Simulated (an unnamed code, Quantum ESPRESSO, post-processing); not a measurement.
# Screening and band shifts of 1T-CaCl2, 1 layer, part 2 of 2

Aim: how 1T-CaCl2, 1 layer screens a field along its normal, and what the field does to its bands.

Quantum ESPRESSO 7.5; plane-wave DFT, PBE, SG15 norm-conserving pseudopotentials; geometry and cross-check by the unnamed code with PAW datasets.

So far. Step 13 (Band structure: field -0.2 V/Å): Along this path the valence top lies between K and Γ and the conduction bottom at M. Step 14 (Density by pp.x): The density integrates to 24.000 electrons, as the 24 of the input ask.

## (17) Polarisability from the dipole between 0 and 0.1 V/A

This step gave:

* change of slope in the vacuum: 0.10000 eV/Å
* polarisability a cell: 4.194 Å³
* sheet polarisability 4πα/A: 3.572 Å

Change of the potential energy, second field less first against z:

z (Å), change of the potential energy, second field less first (eV) and a bar from the least value:
```
      0.0     -0.416 #######
      0.5     -0.783 
      1.0     -0.733 #
      1.5     -0.683 ##
      2.0     -0.633 ###
      2.5     -0.583 ####
      3.0     -0.533 #####
      3.5     -0.483 ######
      4.0     -0.433 #######
      4.5     -0.383 ########
      5.0     -0.333 #########
      5.5     -0.283 ##########
      6.0     -0.234 ###########
      6.5     -0.185 ############
      7.0     -0.137 #############
      7.5     -0.095 #############
      8.0     -0.064 ##############
      8.5     -0.046 ##############
      9.0     -0.033 ###############
      9.5     -0.021 ###############
     10.0     -0.004 ###############
     10.5      0.013 ###############
     11.0      0.028 ################
     11.5      0.039 ################
     12.0      0.054 ################
     12.5      0.078 #################
     13.0      0.116 #################
     13.5      0.161 ##################
     14.0      0.210 ###################
     14.5      0.260 ####################
     15.0      0.310 #####################
     15.5      0.359 ######################
     16.0      0.409 #######################
     16.5      0.459 ########################
     17.0      0.509 #########################
     17.5      0.559 ##########################
     18.0      0.609 ###########################
     18.5      0.659 ############################
     19.0      0.709 #############################
     19.5      0.759 ##############################
     20.0      0.068 #################
```

## (18) Dipole against field

Dipole along the normal, dipole moment against applied field:

```tsv
applied field (V/Å)	dipole along the normal, dipole moment (e·Å)
-0.200	-0.0582
0.000	0
0.100	0.0291
0.200	0.0582
```

## (19) Cross-check with the unnamed code: field 0.1 V/Å

As a check, the same structure is run in the unnamed code.

Level of this step: plane-wave DFT, PBE, unnamed-code PAW (unnamed code).

Contents of input.yaml:

```yaml
crystal:
  lattice:
    - [4.127471396, 0.0, 0.0]
    - [-2.063735698, 3.5744950823, 0.0]
    - [0.0, 0.0, 20.2473141615]
  atoms:
    - { symbol: Cl, position: [0.6666666667, 0.3333333333, 0.4307607304] }
    - { symbol: Ca, position: [0.0, 0.0, 0.5000000257] }
    - { symbol: Cl, position: [0.3333333333, 0.6666666667, 0.5692392439] }
kpoints:
  mp_grid: { grid: [12, 12, 1] }
hamiltonian:
  xc: pbe
scf:
  occupations: { method: fermi_dirac, width: 0.054 }
  convergence: { dr2_threshold: 1.0e-09 }
efield:
  axis: 3
  dipole_correction: true
  ramp_position: 0.97
  ramp_width: 0.04
  amplitude: 0.1
output:
  write_potential: true
  write_density: true
  volumetric_format: npy
```

Started as:

```console
$ dft run input.yaml --threads 4 --pin off --max-ram 8192MiB --backend cpu --events-out ev --progress --plain --runs-dir out
```

Elapsed: 3 s, on 4 threads of Arm Neoverse V2, shared host; peak memory 0.49 GiB; 11 s of CPU time.

This step gave:

| Quantity | Value |
| --- | --- |
| free energy | -3983.0671 eV |
| Fermi energy | -2.505 eV |
| gap by band count | 5.798 eV |
| dipole along the normal | 0.02914 e·Å |

At 0.1 V/Å the unnamed code's dipole is 0.0291 e Å against 0.0291 from pw.x.

## (20) The same in the unnamed code: field -0.1 V/Å

input.yaml, as its differences from the input of step 19:

```diff
@@ -21,3 +21,3 @@
   ramp_width: 0.04
-  amplitude: 0.1
+  amplitude: -0.1
 output:
```

It took 3 s on 4 threads; peak memory 0.49 GiB; 11 s of CPU time.

Numbers from this step:

```
Fermi energy            : -2.538 eV
dipole along the normal : -0.02914 e·Å
```

## (21) Dipole against field, the unnamed code

The dipole along the normal, dipole moment by applied field:

```tsv
applied field (V/Å)	dipole along the normal, dipole moment (e·Å)
-0.1000	-0.0291
0.0000	8.0e-7
0.1000	0.0291
```

## (22) Ground state, with smearing = mv, degauss = 0.03 and diagonalization = rmm-davidson

How much does a setting matter? One run is repeated with a change.

Level of this step: plane-wave DFT, PBE, SG15 norm-conserving pseudopotentials (Quantum ESPRESSO 7.5).

Contents of f1.w0.in:

```
&control
  prefix = 'f1.w0'
  outdir = './out'
  pseudo_dir = './pseudo'
  calculation = 'scf'
  tprnfor = .true.
  tefield = .true.
  dipfield = .true.
/
&system
  ibrav = 0
  nat = 3
  ntyp = 2
  ecutwfc = 60
  ecutrho = 240
  occupations = 'smearing'
  smearing = 'mv'
  degauss = 0.03
  edir = 3
  emaxpos = 0.97
  eopreg = 0.04
  eamp = 0.00194469
/
&electrons
  conv_thr = 1e-09
  mixing_beta = 0.4
  electron_maxstep = 120
  mixing_mode = 'plain'
  diagonalization = 'rmm-davidson'
/
ATOMIC_SPECIES
  Cl  35.4500  Cl_ONCV_PBE-1.2.upf
  Ca  40.0780  Ca_ONCV_PBE-1.2.upf
CELL_PARAMETERS angstrom
  4.12747139601433 0.00000000000000 -0.00000000000000
  -2.06373569800717 3.57449508234204 0.00000000000000
  -0.00000000000000 0.00000000000000 20.24731416150000
ATOMIC_POSITIONS crystal
  Cl  0.666666666667 0.333333333333 0.430760730442
  Ca  0.000000000000 0.000000000000 0.500000025663
  Cl  0.333333333333 0.666666666667 0.569239243894
K_POINTS automatic
  12 12 1 0 0 0
```

Started as:

```console
$ OMP_NUM_THREADS=1 mpirun -n 4 pw.x -nk 4 -in f1.w0.in > f1.w0.out
```

Beside the run it was changed from:

```tsv
quantity	this run	unchanged run	difference
dipole along the normal (e·Å)	0.02911	0.02913	-2.1e-5
free energy (eV)	-1832.105	-1832.105	0
SCF iterations	11	8
```

The free energy moves by +0 meV an atom.

This run starts from superposed atoms, the unchanged one from a saved density, so their iteration counts don't compare.

The physical values in this table move by up to 0.071 %.

## (23) A check by hand

α = Δp/E = (0.02913 − (0.00000)) e Å / 0.1 V/Å = 0.2913 e Å²/V; times e/(4πε₀) = 14.40 V Å this is 4.194 Å³. With A = 14.754 Å², 4πα/A = 3.572 Å.

## (24) Outcome

```
polarisability along the normal, a cell    : 4.19 Å³
sheet polarisability 4πα/A                 : 3.57 Å
dipole without a field                     : 0 e·Å
Kohn-Sham ionisation potential, upper face : 8.17 eV
gap along the path at 0 V/Å                : 5.82 eV
gap along the path at 0.2 V/Å              : 5.82 eV
gap along the path at -0.2 V/Å             : 5.82 eV
```

What this shows: The sheet answers a field with a polarisability of 4.19 Å³ a cell, or 4πα/A = 3.57 Å (PBE, SG15 norm-conserving). In pw.x the dipole follows the field linearly over the range tried. A perfect conductor 3.57 Å thick would screen alike; the outer atoms lie 2.80 Å apart. At 0.1 V/Å the sheet takes 0.357 eV off the potential drop. At 0.2 V/Å the gap along the path is unchanged within 0.01 eV. Quantum ESPRESSO and the unnamed code give 4.194 and 4.196 Å³ for the polarisability (pw.x from 0 and 0.1 V/Å, the unnamed code from ±0.1 V/Å), which agree. The ions stay at their zero-field places, so this is the electrons' response alone. Semilocal gaps are too small, and in strong fields empty levels can belong to the vacuum.

[Logs are printed without paths, hosts, clocks, repeated set-up lines and the standing remarks that a program may print on its own settings, such as how far it seeks lower states.]

[Hosts, paths, dates, database ids (printed as entryN), source tags and the programs' standing remarks are cut or masked in the printed files.]

[Maps of the electrostatic potential energy from the unnamed code leave out the sawtooth potential of an applied field or a dipole correction, so their vacuum need not be flat; planar profiles and work functions include it.]
